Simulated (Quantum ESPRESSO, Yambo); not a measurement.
# A GW chain in Yambo: WS2 (2H monolayer), part 2 of 3

How does a plane-wave GW calculation on WS2 (2H monolayer) run from the first input to the gap?

Quantum ESPRESSO 7.5 and Yambo 5.3.0; PBE and many-body steps on it, plane waves. Known limits of the many-body steps: not at the basis limit; no spin-orbit coupling.

So far. Step 2 (Ground state): The gap is direct, at (0.333, 0.333, 0.000). Step 3 (Bands along the symmetry lines): The gap is 1.811 eV, as in the run before at this level.

## Step 4: Empty states on the mesh, 9×9×1 mesh, 109 bands

Level of this step: DFT, PBE, plane waves, norm-conserving pseudopotentials (Quantum ESPRESSO).

The sums over transitions need many empty states on a uniform mesh; this step solves for them.

Contents of pw.in:

```
&control
  calculation = 'nscf'
  prefix = 'x'
  outdir = 'o'
  pseudo_dir = 'pseudo'
/
&system
  ibrav = 0
  nat = 3
  ntyp = 2
  ecutwfc = 62.0
  nbnd = 109
  force_symmorphic = .true.
/
&electrons
  conv_thr = 1e-9
  electron_maxstep = 80
  diago_full_acc = .true.
  diago_thr_init = 5e-6
/
ATOMIC_SPECIES
  W 183.84 W.upf
  S 32.06 S.upf
CELL_PARAMETERS angstrom
  3.1869307851 0.0000000002 0.0000000000
  -1.5934653927 2.7599630198 0.0000000000
  0.0000000000 0.0000000000 16.0000000000
ATOMIC_POSITIONS crystal
  W 0.3333333333 0.6666666667 0.5000000000
  S 0.6666666667 0.3333333333 0.5982130861
  S 0.6666666667 0.3333333333 0.4017869139
K_POINTS automatic
  9 9 1 0 0 0
```

Started as:

```sh
OMP_NUM_THREADS=1 mpirun -n 16 pw.x -nk 4 -in pw.in > pw.out
```

What it wrote:

```text
[banner, memory and clock lines left out]
Program PWSCF v.7.5 starts

     Atomic positions and unit cell read from directory:
     o/x.save/

     Message from routine setup:
     using ibrav=0 with symmetry is DISCOURAGED, use correct ibrav instead

     bravais-lattice index     =            0
     lattice parameter (alat)  =       6.0224  a.u.
     unit-cell volume          =     949.7132 (a.u.)^3
     number of atoms/cell      =            3
     number of atomic types    =            2
     number of electrons       =        26.00
     number of Kohn-Sham states=          109
     kinetic-energy cutoff     =      62.0000  Ry
     charge density cutoff     =     248.0000  Ry
     Exchange-correlation= PBE
                           (   1   4   3   4   0   0   0)

     celldm(1)=   6.022426  celldm(2)=   0.000000  celldm(3)=   0.000000
     celldm(4)=   0.000000  celldm(5)=   0.000000  celldm(6)=   0.000000

     crystal axes: (cart. coord. in units of alat)
               a(1) = (   1.000000   0.000000   0.000000 )
               a(2) = (  -0.500000   0.866025   0.000000 )
               a(3) = (   0.000000   0.000000   5.020504 )

     reciprocal axes: (cart. coord. in units 2 pi/alat)
               b(1) = (  1.000000  0.577350 -0.000000 )
               b(2) = ( -0.000000  1.154701  0.000000 )
               b(3) = (  0.000000 -0.000000  0.199183 )
     Pseudo is Norm-conserving + core correction, Zval = 14.0
     Generated using ONCVPSP code by D. R. Hamann
     Using radial grid of 1396 points,  8 beta functions with:
     Pseudo is Norm-conserving + core correction, Zval =  6.0
     Generated using ONCVPSP code by D. R. Hamann
     Using radial grid of 1146 points,  6 beta functions with:
     W                14.00   183.84000     W ( 1.00)
     S                 6.00    32.06000     S ( 1.00)

     12 Sym. Ops. (no inversion) found

   Cartesian axes

     site n.     atom                  positions (alat units)
         1        W      tau(   1) = (  -0.0000000   0.5773503   2.5102522  )
         2        S      tau(   2) = (   0.5000000   0.2886751   3.0033314  )
         3        S      tau(   3) = (   0.5000000   0.2886751   2.0171730  )

     number of k points=    12
                       cart. coord. in units 2pi/alat
        k(    1) = (   0.0000000   0.0000000   0.0000000), wk =   0.0246914
        k(    2) = (  -0.0000000   0.1283001   0.0000000), wk =   0.1481481
        k(    3) = (  -0.0000000   0.2566001   0.0000000), wk =   0.1481481
[...]
k(   11) = (   0.2222222   0.5132002   0.0000000), wk =   0.2962963
        k(   12) = (   0.3333333   0.5773503   0.0000000), wk =   0.0493827

     Dense  grid:    62407 G-vectors     FFT dimensions: (  32,  32, 160)

     The potential is recalculated from file :
     o/x.save/charge-density

     Starting wfcs are   18 randomized atomic wfcs +   91 random wfcs

     Band Structure Calculation

     End of band structure calculation

          k = 0.0000 0.0000 0.0000 (  7833 PWs)   bands (ev):

   -73.4103 -37.6400 -37.4886 -37.4886 -14.0833 -12.4618  -5.6711  -2.1899
    -2.1899  -1.4559  -0.9676  -0.9676   0.6068   3.5180   3.5180   3.6644
     3.6644   5.5754   6.1880   6.2014   7.5642   9.2387   9.3798  10.9645
[...]
41.0583  41.7926  42.8195  42.8195  43.4683

          k =-0.0000 0.1283 0.0000 (  7865 PWs)   bands (ev):

[...]
41.7446  41.8426  42.5198  42.9616  43.1922

          k =-0.0000 0.2566 0.0000 (  7883 PWs)   bands (ev):

[...]
36.3458  37.1916  37.3157  37.6376  38.0104  38.1487  38.8715  39.0664
    39.2579  39.5277  39.8244  40.4976  41.2305  41.4651  41.8074  42.5756
    42.7327  43.3406  43.6437  43.6530  43.7483

          k =-0.0000 0.3849 0.0000 (  7849 PWs)   bands (ev):

     [... further k-points ...]

     highest occupied, lowest unoccupied level (ev):     0.6479    2.4592

     XML data file, pseudopotentials, collected wavefunctions
```

Wall time 6.9 s (16 MPI ranks of Arm Neoverse V2, shared host); peak memory 1 GiB.

Numbers from this step:

| Quantity | Value |
| --- | --- |
| gap | 1.811 eV |
| k of the valence top | 0.3333, 0.3333, 0 |
| k of the conduction bottom | 0.3333, 0.3333, 0 |
| least direct gap | 1.811 eV |
| k points computed | 12 |
| lowest point of the top converged band, above the valence top | 42.54 eV |

On this mesh the gap is 1.811 eV.

## Step 5: Conversion and set-up

This step: Yambo 5.3.0; conversion and set-up on PBE, plane waves, norm-conserving pseudopotentials.

The states are converted to the many-body program's format and the q mesh is built.

Started as:

```sh
(cd o/x.save; p2y > p2y.log; mv SAVE ../..); yambo > setup.log
```

What it wrote:

```text
 Yambo, version 5.3.0

 [02] CORE Variables Setup
 =========================

  [02.01] Unit cells
  ==================

  Cell kind             :  HCP
  Atoms in the cell     :  W  S
  number of W  atoms    :  1
  number of S  atoms    :  2

  List of atomic masses
  Mass of W     :  183.8400
  Mass of S     :  32.06000

  List of atomic coordinates    : [cc]
  W1       : -0.49009E-09   3.4770       15.118      order 1
  S1       :   3.01121   1.73852  18.08734  order 2
  S2       :   3.01121   1.73852  12.14828  order 3

  Alat factors          :   6.02243   5.21557  30.23562 [a.u.]
  Direct lattice volume :  949.7132 [a.u.]
  Direct lattice vectors:  A[ 1 ]  A[ 2 ]  A[ 3 ]
   A[ 1 ]:   1.0000      0.72465E-10   0.0000      [iru]
    6.0224      0.37795E-09   0.0000      [cc]
   A[ 2 ]: -0.500000  1.000000  0.000000  [iru]
  -3.011213  5.215574  0.000000  [cc]
   A[ 3 ]:  0.000000  0.000000  1.000000  [iru]
    0.00000   0.00000  30.23562  [cc]

  Recip. lattice volume :  0.261184 [a.u.]
  Recip. lattice vectors:  B[ 1 ]  B[ 2 ]  B[ 3 ]
   B[ 1 ]:  1.000000  0.500000  0.000000  [iku]
   1.043298  0.602348 -0.000000  [cc]
   B[ 2 ]: -0.72465E-10   1.0000       0.0000      [iku]
  -0.75602E-10   1.2047       0.0000      [cc]
   B[ 3 ]:  0.000000  0.000000  1.000000  [iku]
   0.000000 -0.000000  0.207807  [cc]

  [02.02] Symmetries
  ==================

  Inversion symmetry    : yes
  Spatial inversion     : no
  Inversion index       :  13
  K-space Time-reversal : yes
  Magnetic symmetries   : no
  Time-reversal derived K-space symmetries:  13  24
  Group table correct   : yes
  Symmetries units      :  [cc]

   [S  1]:   1.0000      0.38488E-26   0.0000     -0.37836E-16   1.0000       0.0000       0.0000       0.0000       1.0000
   [S  2]:  -1.0000     -0.12551E-09   0.0000     -0.10870E-09   1.0000       0.0000       0.0000       0.0000      -1.0000
   [S  3]: -0.500000  0.866025  0.000000 -0.866025 -0.500000  0.000000  0.000000  0.000000  1.000000
[...]
[S  9]: -0.500000 -0.866025  0.000000  0.866025 -0.500000  0.000000  0.000000  0.000000 -1.000000
   [S 10]: -0.500000  0.866025  0.000000 -0.866025 -0.500000  0.000000  0.000000  0.000000 -1.000000
     [... 12 further rows ...]
   [S*23]: -0.500000 -0.866025 -0.000000 -0.866025  0.500000 -0.000000 -0.000000 -0.000000 -1.000000
   [S*24]: -0.500000  0.866025 -0.000000  0.866025  0.500000 -0.000000 -0.000000 -0.000000 -1.000000

  [02.03] Reciprocal space
  ========================

  nG shells         :  3087
  nG charge         :   62407
  nG WFs            :   9967
  nC WFs            :   7883
  G-vecs. in first 80 shells:  [ Number ]
    1   3   5   7   9  11  17  29  31
    43   55   57   69   81   83   95   97  109
   121  123  129  141  153  165  177  189  191
[...]
767   779   791   803   815   839   851   863
  ...
  Shell energy in first 80 shells:  [ mHa ]
[...]
WF components:   7865
  K [ 3]         [rlu]: -0.21233E-26  0.22222       0.0000
         WF components:   7883
[...]
K [ 8]         [rlu]:  0.111111  0.333333  0.000000
[...]
K [ 9]         [rlu]:  0.111111  0.444444  0.000000
[...]
K [10]         [rlu]:  0.222222  0.222222  0.000000
[...]
K [11]         [rlu]:  0.222222  0.333333  0.000000
         WF components:   7779
  K [12]         [rlu]:  0.333333  0.333333  0.000000
         WF components:   7764

  [02.05] Energies & Occupations
  ==============================

  [X] === General ===
  [X] Electronic Temperature                        :  0.000000  0.000000 [eV K]
  [X] Bosonic    Temperature                        :  0.000000  0.000000 [eV K]
  [X] Finite Temperature mode                       : no
  [X] El. density                                   :  0.18475E+24 [cm-3]
  [X] Fermi Level                                   :  0.647897 [eV]

  [X] === Gaps and Widths ===
  [X] Conduction Band Min                           :  1.811259 [eV]
  [X] Valence Band Max                              :  0.000000 [eV]
  [X] Filled Bands                                  :  13
  [X] Empty Bands                                   :   14  109
  [X] Direct Gap                                    :  1.811259 [eV]
  [X] Direct Gap localized at k                     :  12
  [X] Indirect Gap                                  :  1.811259 [eV]
  [X] Indirect Gap between kpts                     :  12  12
  [X] Last valence band width                       :  1.187908 [eV]
  [X] 1st conduction band width                     :  1.058887 [eV]

  E @ K [ 1]:  [eV]
  -74.05814 -38.28787 -38.13647 -38.13647 -14.73115 -13.10969  -6.31897  -2.83783
[...]
occ @ K [ 1]
[...]
E @ K [ 2]:  [eV]
[...]
occ @ K [ 2]
[...]
E @ K [ 3]:  [eV]
[...]
occ @ K [ 3]
[...]
E @ K [ 8]:  [eV]
[...]
occ @ K [ 8]
[...]
E @ K [ 9]:  [eV]
[...]
occ @ K [ 9]
[...]
E @ K [10]:  [eV]
[...]
occ @ K [10]
[...]
E @ K [11]:  [eV]
[...]
occ @ K [11]
[...]
E @ K [12]:  [eV]
[...]
occ @ K [12]
[...]
0.000000  0.000000  0.000000  0.000000  0.000000  0.000000  0.000000  0.000000
   0.000000  0.000000  0.000000  0.000000  0.000000  0.000000  0.000000  0.000000

 [03] Transferred momenta grid and indexing
 ==========================================

 IBZ Q-points                                      :  12
 BZ  Q-points                                      :   81

 K/Q-points units:
 rlu = crystal or reduced units; cc = cartesian coordinates; iku = interal k-units

 Q [ 1]         [rlu]:  0.000000  0.000000  0.000000
 Q [ 2]         [rlu]: -0.48543E-17  0.11111       0.0000
 Q [ 3]         [rlu]: -0.97086E-17  0.22222       0.0000
[...]
Q [ 8]         [rlu]:  0.111111  0.333333  0.000000
 Q [ 9]         [rlu]:  0.111111  0.444444  0.000000
 Q [10]         [rlu]:  0.222222  0.222222  0.000000
 Q [11]         [rlu]:  0.222222  0.333333  0.000000
 Q [12]         [rlu]:  0.333333  0.333333  0.000000

  [03.01] X indexes
  =================

   [03.01.01] Sigma indexes
   ========================

 [06] Game Over & Game summary
```

(Part 2 of 3 ends here.)

[Paths, hosts, dates, memory and timing lines, banners, echoed tables and standing remarks are left out of the program output.]

[Logs are printed without paths, hosts, clocks, repeated set-up lines and the standing remarks that a program may print on its own settings, such as how far it seeks lower states.]

[Runs of the session that timed out or met a known fault of the program may be left out.]

[Hosts, paths, dates, database ids (printed as entryN), source tags and the programs' standing remarks are cut or masked in the printed files.]
